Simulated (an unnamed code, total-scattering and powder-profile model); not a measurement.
## The PDF of Cs₂NiCl₄

Space group I4/mmm (no. 139), a = 5.0926 Å, c = 16.8404 Å.

```
site  atom    x  y       z
  4e    Cs    0  0  0.3574
  2a    Ni    0  0       0
  4c    Cl  1/2  0       0
  4e    Cl    0  0  0.1411
```

The structure is made up (other elements in a known structure type) and was relaxed with DFT (PBE) in that symmetry; it need not be stable.

G(r) = 4πr[ρ(r) − ρ₀] is calculated in real space: each pair gives a Gaussian of variance (Ui + Uj)(1 − δ₂/r² + Qbroad²r²) and weight bi bj/⟨b⟩², damped by exp(−(Qdamp r)²/2) and cut at Qmax. Settings: X-ray weights (bi = Z), Uiso Cs 0.0084, Ni 0.0106, Cl 0.0113 Å², Qmax 24 Å⁻¹, Qdamp 0.06 Å⁻¹, Qbroad 0.02 Å⁻¹, δ₂ 0 Å², r up to 20.0 Å.

Q: Where are the maxima of G(r), and which pairs make the first ones?

| maximum (Å) | G (Å⁻²) | heaviest pairs near it |
| --- | --- | --- |
| 2.48 | -0.1 | Ni–Cl 2.377 to 2.546 Å, 6 per Ni on average |
| 3.55 | 3.4 | Cs–Cl 3.500 to 3.642 Å, 9 per Cs on average; Cl–Cl 3.483 to 3.601 Å, 6 per Cl on average |

Weights bi bj/⟨b⟩² an atom pair: Cs–Cs 3.49, Cs–Ni 1.78, Cs–Cl 1.08, Ni–Ni 0.91, Ni–Cl 0.55, Cl–Cl 0.33.

Maxima of clear prominence from the shortest distance on, r in Å (G in Å⁻²): 2.48 (-0.1), 3.55 (3.4), 4.32 (0.9), 5.09 (3.5), 6.16 (2.0), 7.09 (0.5), 8.33 (1.9), 8.78 (0.7), 9.27 (1.4), 11.64 (2.2), 13.02 (1.6), 14.11 (1.1), 15.49 (2.9), 16.60 (1.2), 17.12 (1.0), 18.30 (1.4), 19.90 (1.7).

Measured cost: 2.3 min on 4 threads of Arm Neoverse V1, shared host (unnamed code, cell relaxation, PBE, spin-polarised, Cs2NiCl4, 7 atoms, k-mesh 8×8×8, cutoff 420 eV).

[Logs are printed without paths, hosts, clocks, repeated set-up lines and the standing remarks that a program may print on its own settings, such as how far it seeks lower states.]

[A formula made up here can match a known compound.]
